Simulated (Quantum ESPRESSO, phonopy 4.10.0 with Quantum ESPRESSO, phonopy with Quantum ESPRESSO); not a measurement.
# WS2, 2 layers: zone-centre modes from displaced atoms

Is this structure of WS2, 2 layers stable at the zone centre?

Calculated with Quantum ESPRESSO 7.5; DFT PBEsol+D3, plane waves, GBRV ultrasoft pseudopotentials (first level).

## (1) Starting point

The cell holds 6 atoms: 2 W and 4 S. Its edges and angles: a = 3.155 Å, b = 3.155 Å, c = 24.300 Å, α = 90.0°, β = 90.0°, γ = 120.0°. Vacuum lies along c.

## (2) Relaxing the cell, Quantum ESPRESSO PBEsol+D3

A level has its own equilibrium cell, which is sought here; levels that aren't relaxed below take the first one's cell. Plane waves with GBRV ultrasoft potentials: the basis doesn't move with the atoms and converges with the cutoff.

File relax.py:

```python
import os
import numpy as np
from ase.io import read, write
from ase.calculators.espresso import Espresso, EspressoProfile
from ase.constraints import FixSymmetry
from ase.optimize import BFGS
from ase.filters import FrechetCellFilter

def calculator(label):
    return Espresso(profile=EspressoProfile(command='mpirun -n 8 pw.x -nk 8', pseudo_dir=os.path.abspath('pseudo')), directory=label,
                    pseudopotentials={'W': 'W.upf', 'S': 'S.upf'}, kpts=(9, 9, 1),
                    input_data=dict(ecutwfc=54.0, ecutrho=324.0, occupations='smearing', smearing='gaussian', degauss=0.002, conv_thr=1e-10,
                                    mixing_beta=0.7, electron_maxstep=200, tprnfor=True, tstress=True, vdw_corr='dft-d3', dftd3_version=3))

atoms = read('POSCAR')
atoms.set_constraint(FixSymmetry(atoms, symprec=1e-3))
atoms.calc = calculator('relax')
opt = BFGS(FrechetCellFilter(atoms, mask=[1, 1, 0, 0, 0, 1]), trajectory='relax.traj')
if not opt.run(fmax=0.002, steps=80):
    raise RuntimeError('relaxation not converged')
print('cell', atoms.cell.cellpar().round(4), 'volume per atom', round(atoms.get_volume() / len(atoms), 4))
```

File POSCAR:

```
W  S 
 1.0000000000000000
     1.5774999999999999   -2.7323101489399035    0.0000000000000000
     1.5774999999999999    2.7323101489399035    0.0000000000000000
     0.0000000000000000    0.0000000000000000   24.3000000000000007
 W   S  
   2   4
Direct
  0.3333333333333333  0.6666666666666666  0.3732510288065844
  0.6666666666666666  0.3333333333333334  0.6267489711934157
  0.6666666666666666  0.3333333333333334  0.4378600823045268
  0.6666666666666666  0.3333333333333334  0.3086419753086420
  0.3333333333333333  0.6666666666666666  0.6913580246913581
  0.3333333333333333  0.6666666666666666  0.5621399176954732
```

Started as:

```sh
> python relax.py
```

Log:

```text
[banners, grids, parts of the stress and lines that vanish by symmetry left out]
[clock times left out]
Step          Energy          fmax
BFGS:    0    -5640.845042        0.237755
BFGS:    1    -5640.847159        0.201593
BFGS:    2    -5640.850704        0.090411
BFGS:    3    -5640.851218        0.091796
[...]
BFGS:   12    -5640.853974        0.023371
BFGS:   13    -5640.854017        0.000921
cell [  3.1369   3.1369  24.3     90.      90.     120.    ] volume per atom 34.5139
```

It took 7.1 min on 8 MPI ranks of Arm Neoverse V2, shared host; 56 min of CPU time.

The steps of the relaxation:

```tsv
step	energy less that of the first step (eV)	largest force (eV/Å)	volume (Å³)
1	0.0000	0.1271	209.48
2	-0.0021	0.0808	209.24
3	-0.0057	0.0904	208.32
4	-0.0062	0.0918	208.12
5	-0.0081	0.0382	207.01
6	-0.0082	0.0141	206.96
7	-0.0082	0.0104	206.98
8	-0.0082	0.0143	207.00
9	-0.0082	0.0252	207.04
10	-0.0083	0.0381	207.10
11	-0.0085	0.0455	207.16
12	-0.0088	0.0422	207.21
13	-0.0089	0.0234	207.16
14	-0.0090	0.0009	207.08
```

```tsv
cell as run	before	after	change
a (Å)	3.155	3.137	-0.6 %
b (Å)	3.155	3.137	-0.6 %
```

The atoms that moved most (Å, along periodic axes as changes of fractional coordinates times the final cell, across vacuum about the mean position):

```tsv
atom	dx	dy	dz	length
S6	0.000	0.000	-0.034	0.034
S3	0.000	0.000	0.034	0.034
W2	0.000	0.000	-0.034	0.034
W1	0.000	0.000	0.034	0.034
S4	0.000	0.000	0.034	0.034
S5	0.000	0.000	-0.034	0.034
```

The relaxed structure:

```xyz
6
Lattice="1.5685 -2.7167 0.0000 1.5685 2.7167 0.0000 0.0000 0.0000 24.3000" Properties=species:S:1:pos:R:3
W     1.5685    0.9056    9.1040
W     1.5685   -0.9056   15.1960
S     1.5685   -0.9056   10.6741
S     1.5685   -0.9056    7.5336
S     1.5685    0.9056   16.7664
S     1.5685    0.9056   13.6259
```

Worked out from the results:

```yaml
area_per_atom: 1.42 Å²
```

The cutoff is raised for this step, since the stress converges more slowly than the forces and a low one would shrink the cell.

## (3) Forces on displaced atoms, Quantum ESPRESSO PBEsol+D3 (own cell)

At the zone centre all cells move alike, so single atoms of the unit cell are moved, by 0.02 Å along the few directions that symmetry leaves unlike. In this tall cell the chosen directions point almost along c, so the in-plane shifts are only some thousandths of an Å and the in-plane and shear modes carry more noise.

File forces.py:

```python
import os
import numpy as np
from ase.io import read, write
from ase.calculators.espresso import Espresso, EspressoProfile
from glob import glob

def calculator(label):
    return Espresso(profile=EspressoProfile(command='mpirun -n 8 pw.x -nk 8', pseudo_dir=os.path.abspath('pseudo')), directory=label,
                    pseudopotentials={'W': 'W.upf', 'S': 'S.upf'}, kpts=(9, 9, 1),
                    input_data=dict(ecutwfc=40.0, ecutrho=240.0, occupations='smearing', smearing='gaussian', degauss=0.002, conv_thr=1e-10,
                                    mixing_beta=0.7, electron_maxstep=200, tprnfor=True, tstress=False, vdw_corr='dft-d3', dftd3_version=3))

forces = []
for name in sorted(glob('POSCAR-*')):
    atoms = read(name, format='vasp')
    atoms.calc = calculator(name.replace('POSCAR', 'disp'))
    forces.append(atoms.get_forces())
    print(name, 'energy', round(atoms.get_potential_energy(), 6), 'eV  largest force', round(float(abs(forces[-1]).max()), 5), 'eV/A', flush=True)
np.save('forces.npy', np.array(forces))
```

File POSCAR:

```
W  S 
 1.0000000000000000
     1.5684630271955347   -2.7166576528959525    0.0000000000000000
     1.5684630271955347    2.7166576528959525    0.0000000000000000
     0.0000000000000000    0.0000000000000000   24.2999999999999972
 W   S  
   2   4
Direct
  0.3333333333333332  0.6666666666666665  0.3746512000000001
  0.6666666666666666  0.3333333333333333  0.6253488000000000
  0.6666666666666666  0.3333333333333333  0.4392650000000000
  0.6666666666666666  0.3333333333333333  0.3100261000000000
  0.3333333333333332  0.6666666666666665  0.6899739000000001
  0.3333333333333332  0.6666666666666665  0.5607350000000000
```

File displace.py:

```python
import phonopy
from phonopy.interface.calculator import read_crystal_structure, write_supercells_with_displacements

cell, info = read_crystal_structure('POSCAR', interface_mode='vasp')
ph = phonopy.Phonopy(cell, supercell_matrix=[1, 1, 1], primitive_matrix='P')
ph.generate_displacements(distance=0.02)
write_supercells_with_displacements('vasp', ph.supercell, ph.supercells_with_displacements)
ph.save('phonopy_disp.yaml')
print(len(ph.supercells_with_displacements), 'displaced supercells of', len(ph.supercell), 'atoms')
```

Started as:

```sh
> python displace.py
> python forces.py
```

Log:

```text
POSCAR-001 energy -5640.694428 eV  largest force 0.66928 eV/A
POSCAR-002 energy -5640.694435 eV  largest force 0.66925 eV/A
POSCAR-003 energy -5640.697489 eV  largest force 0.36355 eV/A
POSCAR-004 energy -5640.697321 eV  largest force 0.38327 eV/A
POSCAR-005 energy -5640.697335 eV  largest force 0.38104 eV/A
POSCAR-006 energy -5640.697532 eV  largest force 0.36023 eV/A
```

The job ended after 4.1 min (8 MPI ranks; 33 min of CPU time).

The largest force components lie between 0.36 and 0.67 eV/Å. The forces are taken at 40 Ry, well under the cutoff of the relaxation, so they carry a larger basis error.

## (4) From forces to phonons, Quantum ESPRESSO PBEsol+D3 (own cell)

Forces over shifts give the constants, symmetry fills in the rest, and the drift of the forces is removed so that the acoustic modes vanish at Γ.

File phonons.py:

```python
import numpy as np
import phonopy

ph = phonopy.load('phonopy_disp.yaml', produce_fc=False, is_nac=False)
f = np.load('forces.npy')
ph.forces = f - f.mean(axis=1, keepdims=True)
ph.produce_force_constants()
ph.symmetrize_force_constants()
ph.run_qpoints([[0, 0, 0]])
print('THz', np.round(ph.qpoints.frequencies[0], 3))
ph.set_irreps([0, 0, 0], degeneracy_tolerance=0.05)
ph.show_irreps()
```

Started as:

```sh
> python phonons.py
```

Log:

```text
THz [-0.     0.     0.     0.581  0.581  0.942  8.871  8.871  8.91   8.91
 10.699 10.699 10.701 10.701 12.469 12.551 13.158 13.211]

-------------------------------
  Irreducible representations
-------------------------------
q-point: [0. 0. 0.]
Point group: -3m
Point group at q-point: -3m

Original rotation matrices:

     1         2         3         4         5         6
 --------  --------  --------  --------  --------  --------
  1  0  0  -1  0  0   0 -1  0   0  1  0  -1  1  0   1 -1  0
  0  1  0   0 -1  0   1 -1  0  -1  1  0  -1  0  0   1  0  0
  0  0  1   0  0 -1   0  0  1   0  0 -1   0  0  1   0  0 -1

     7         8         9        10        11        12
 --------  --------  --------  --------  --------  --------
  0  1  0   0 -1  0   1 -1  0  -1  1  0  -1  0  0   1  0  0
  1  0  0  -1  0  0   0 -1  0   0  1  0  -1  1  0   1 -1  0
  0  0 -1   0  0  1   0  0 -1   0  0  1   0  0 -1   0  0  1

Transformation matrix:

 1.000 -0.000  0.000
-0.000  1.000  0.000
 0.000  0.000  1.000

Rotation matrices after transformation matrix:

     E         i        C3        S6        C3        S6
 --------  --------  --------  --------  --------  --------
  1  0  0  -1  0  0   0 -1  0   0  1  0  -1  1  0   1 -1  0
  0  1  0   0 -1  0   1 -1  0  -1  1  0  -1  0  0   1  0  0
  0  0  1   0  0 -1   0  0  1   0  0 -1   0  0  1   0  0 -1

    C2'       sgd       C2'       sgd       C2'       sgd
 --------  --------  --------  --------  --------  --------
  0  1  0   0 -1  0   1 -1  0  -1  1  0  -1  0  0   1  0  0
  1  0  0  -1  0  0   0 -1  0   0  1  0  -1  1  0   1 -1  0
  0  0 -1   0  0  1   0  0 -1   0  0  1   0  0 -1   0  0  1

Character table:

  1 (  -0.000): Not found. Try adjusting tolerance value in IRREPS.
    ( 3,   0.0) ( 3, 180.0) ( 0,   0.0) ( 0,   0.0) ( 0,   0.0) ( 0,   0.0)
    ( 1, 180.0) ( 1,   0.0) ( 1, 180.0) ( 1,   0.0) ( 1, 180.0) ( 1,   0.0)

  4 (   0.581): Eg
    ( 2,   0.0) ( 2,   0.0) ( 1, 180.0) ( 1, 180.0) ( 1, 180.0) ( 1, 180.0)
    ( 0,   0.0) ( 0,   0.0) ( 0,   0.0) ( 0,   0.0) ( 0,   0.0) ( 0,   0.0)

  6 (   0.942): A1g
    ( 1,   0.0) ( 1,   0.0) ( 1,   0.0) ( 1,   0.0) ( 1,   0.0) ( 1,   0.0)
    ( 1,   0.0) ( 1,   0.0) ( 1,   0.0) ( 1,   0.0) ( 1,   0.0) ( 1,   0.0)

  7 (   8.871): Not found. Try adjusting tolerance value in IRREPS.
    ( 4,   0.0) ( 0,   0.0) ( 2, 180.0) ( 0,   0.0) ( 2, 180.0) ( 0,   0.0)
    ( 0,   0.0) ( 0,   0.0) ( 0,   0.0) ( 0,   0.0) ( 0,   0.0) ( 0,   0.0)

 11 (  10.699): Not found. Try adjusting tolerance value in IRREPS.
    ( 4,   0.0) ( 0,   0.0) ( 2, 180.0) ( 0,   0.0) ( 2, 180.0) ( 0,   0.0)
    ( 0,   0.0) ( 0,   0.0) ( 0,   0.0) ( 0,   0.0) ( 0,   0.0) ( 0,   0.0)

 15 (  12.469): A2u
    ( 1,   0.0) ( 1, 180.0) ( 1,   0.0) ( 1, 180.0) ( 1,   0.0) ( 1, 180.0)
    ( 1, 180.0) ( 1,   0.0) ( 1, 180.0) ( 1,   0.0) ( 1, 180.0) ( 1,   0.0)

 16 (  12.551): A1g
    ( 1,   0.0) ( 1,   0.0) ( 1,   0.0) ( 1,   0.0) ( 1,   0.0) ( 1,   0.0)
    ( 1,   0.0) ( 1,   0.0) ( 1,   0.0) ( 1,   0.0) ( 1,   0.0) ( 1,   0.0)

 17 (  13.158): A2u
    ( 1,   0.0) ( 1, 180.0) ( 1,   0.0) ( 1, 180.0) ( 1,   0.0) ( 1, 180.0)
    ( 1, 180.0) ( 1,   0.0) ( 1, 180.0) ( 1,   0.0) ( 1, 180.0) ( 1,   0.0)

 18 (  13.211): A1g
    ( 1,   0.0) ( 1,   0.0) ( 1,   0.0) ( 1,   0.0) ( 1,   0.0) ( 1,   0.0)
    ( 1,   0.0) ( 1,   0.0) ( 1,   0.0) ( 1,   0.0) ( 1,   0.0) ( 1,   0.0)
```

Numbers from this step:

```
highest optical zone-centre mode (no LO-TO term) : 440.7 cm⁻¹
lowest optical zone-centre mode                  : 19.37 cm⁻¹
```

No LO-TO term; unit eigenvectors of the mass-weighted matrix. Modes at Γ, with each element's share of the kinetic energy:

```tsv
mode	frequency (cm⁻¹)	W %	S %
1	0.0	74	26
2	0.0	74	26
3	0.0	74	26
4	19.4	74	26
5	19.4	74	26
6	31.4	75	25
7	295.9	0	100
8	295.9	0	100
9	297.2	0	100
10	297.2	0	100
11	356.9	26	74
12	356.9	26	74
13	356.9	26	74
14	356.9	26	74
15	415.9	0	100
16	418.6	0	100
17	438.9	26	74
18	440.7	25	75
```

Displacements in mode 4 (19.4 cm⁻¹), the largest set to 1:
```
W1   0.40  0.99  0.00
W2  -0.40 -0.99  0.00
S3   0.39  0.98  0.00
S4   0.40  1.00  0.00
S5  -0.40 -1.00  0.00
S6  -0.39 -0.98  0.00
```

Displacements in mode 8 (295.9 cm⁻¹), the largest set to 1:
```
W1   0.00  0.00  0.00
W2   0.00  0.00  0.00
S3   0.01  1.00  0.00
S4  -0.01 -0.99  0.00
S5  -0.01 -0.99  0.00
S6   0.01  1.00  0.00
```

The lowest optical mode at Γ lies at 19 cm⁻¹. The 3 lowest optical modes, in which whole layers slide or breathe, lie at 19 and 31 cm⁻¹.

## (5) Relaxing the cell, Quantum ESPRESSO LDA

A level has its own equilibrium cell, which is sought here; levels that aren't relaxed below take the first one's cell. Plane waves with JTH PAW potentials: the basis doesn't move with the atoms and converges with the cutoff.

The potential files change with the level, under the same file names as before.

This step: DFT LDA, scalar-relativistic, plane waves, JTH PAW pseudopotentials (Quantum ESPRESSO 7.5).

Changes to relax.py since step 2:

```diff
@@ -11,4 +11,4 @@
                     pseudopotentials={'W': 'W.upf', 'S': 'S.upf'}, kpts=(9, 9, 1),
-                    input_data=dict(ecutwfc=54.0, ecutrho=324.0, occupations='smearing', smearing='gaussian', degauss=0.002, conv_thr=1e-10,
-                                    mixing_beta=0.7, electron_maxstep=200, tprnfor=True, tstress=True, vdw_corr='dft-d3', dftd3_version=3))
+                    input_data=dict(ecutwfc=54.0, ecutrho=270.0, occupations='smearing', smearing='gaussian', degauss=0.002, conv_thr=1e-10,
+                                    mixing_beta=0.7, electron_maxstep=200, tprnfor=True, tstress=True))
```

POSCAR is that of step 3.

Started as:

```sh
> python relax.py
```

Log:

```text
[banners, grids, parts of the stress and lines that vanish by symmetry left out]
[clock times left out]
Step          Energy          fmax
BFGS:    0   -23655.823695        0.294325
BFGS:    1   -23655.828313        0.187070
BFGS:    2   -23655.832404        0.046389
BFGS:    3   -23655.832496        0.042620
[...]
BFGS:   13   -23655.832969        0.010338
BFGS:   14   -23655.832971        0.001327
cell [  3.1266   3.1266  24.3     90.      90.     120.    ] volume per atom 34.2871
```

Wall time 5.1 min (8 MPI ranks); 40 min of CPU time.

Relaxation path:

```tsv
step	energy less that of the first step (eV)	largest force (eV/Å)	volume (Å³)
1	0.0000	0.2943	207.08
2	-0.0046	0.1871	206.87
3	-0.0087	0.0276	206.36
4	-0.0088	0.0195	206.31
5	-0.0091	0.0374	205.98
6	-0.0092	0.0324	205.81
7	-0.0092	0.0076	205.69
8	-0.0092	0.0034	205.69
9	-0.0092	0.0045	205.70
10	-0.0092	0.0084	205.72
11	-0.0092	0.0109	205.73
12	-0.0092	0.0236	205.76
13	-0.0093	0.0221	205.76
14	-0.0093	0.0103	205.72
15	-0.0093	0.0013	205.72
```

```tsv
cell as run	before	after	change
a (Å)	3.137	3.127	-0.3 %
b (Å)	3.137	3.127	-0.3 %
```

The atoms that moved most (Å, along periodic axes as changes of fractional coordinates times the final cell, across vacuum about the mean position):

```tsv
atom	dx	dy	dz	length
S5	0.000	0.000	-0.021	0.021
S4	0.000	0.000	0.021	0.021
W1	0.000	0.000	0.010	0.010
W2	0.000	0.000	-0.010	0.010
```

The relaxed structure:

```xyz
6
Lattice="1.5633 -2.7077 0.0000 1.5633 2.7077 0.0000 0.0000 0.0000 24.3000" Properties=species:S:1:pos:R:3
W     1.5633    0.9026    9.1142
W     1.5633   -0.9026   15.1858
S     1.5633   -0.9026   10.6764
S     1.5633   -0.9026    7.5546
S     1.5633    0.9026   16.7454
S     1.5633    0.9026   13.6236
```

Numbers from this step:

```yaml
area_per_atom: 1.411 Å²
```

The cutoff is raised for this step, since the stress converges more slowly than the forces and a low one would shrink the cell.

## (6) Forces on displaced atoms, Quantum ESPRESSO LDA (own cell)

In this tall cell the chosen directions point almost along c, so the in-plane shifts are only some thousandths of an Å and the in-plane and shear modes carry more noise.

Changes to forces.py since step 3:

```diff
@@ -9,4 +9,4 @@
                     pseudopotentials={'W': 'W.upf', 'S': 'S.upf'}, kpts=(9, 9, 1),
-                    input_data=dict(ecutwfc=40.0, ecutrho=240.0, occupations='smearing', smearing='gaussian', degauss=0.002, conv_thr=1e-10,
-                                    mixing_beta=0.7, electron_maxstep=200, tprnfor=True, tstress=False, vdw_corr='dft-d3', dftd3_version=3))
+                    input_data=dict(ecutwfc=40.0, ecutrho=200.0, occupations='smearing', smearing='gaussian', degauss=0.002, conv_thr=1e-10,
+                                    mixing_beta=0.7, electron_maxstep=200, tprnfor=True, tstress=False))
```

File POSCAR:

```
W  S 
 1.0000000000000000
     1.5633011982871765   -2.7077171029666975    0.0000000000000000
     1.5633011982871765    2.7077171029666975    0.0000000000000000
     0.0000000000000000    0.0000000000000000   24.2999999999999972
 W   S  
   2   4
Direct
  0.3333333333333334  0.6666666666666667  0.3750698000000000
  0.6666666666666667  0.3333333333333334  0.6249302000000000
  0.6666666666666667  0.3333333333333334  0.4393570000000001
  0.6666666666666667  0.3333333333333334  0.3108878000000000
  0.3333333333333334  0.6666666666666667  0.6891122000000000
  0.3333333333333334  0.6666666666666667  0.5606430000000000
```

displace.py is that of step 3.

Started as:

```sh
> python displace.py
> python forces.py
```

Log:

```text
POSCAR-001 energy -23655.774037 eV  largest force 0.6768 eV/A
POSCAR-002 energy -23655.774098 eV  largest force 0.67352 eV/A
POSCAR-003 energy -23655.777233 eV  largest force 0.36262 eV/A
POSCAR-004 energy -23655.776888 eV  largest force 0.39115 eV/A
POSCAR-005 energy -23655.776883 eV  largest force 0.39189 eV/A
POSCAR-006 energy -23655.77722 eV  largest force 0.36356 eV/A
```

Elapsed: 3.2 min, on 8 MPI ranks; 25 min of CPU time.

The largest force components lie between 0.36 and 0.68 eV/Å. The forces are taken at 40 Ry, well under the cutoff of the relaxation, so they carry a larger basis error.

(Part 1 of 2 ends here.)

[Host names and launcher messages were left out of these logs when they were recorded.]

[Logs are printed without paths, hosts, clocks, repeated set-up lines and the standing remarks that a program may print on its own settings, such as how far it seeks lower states.]

[Hosts, paths, dates, database ids (printed as entryN), source tags and the programs' standing remarks are cut or masked in the printed files.]
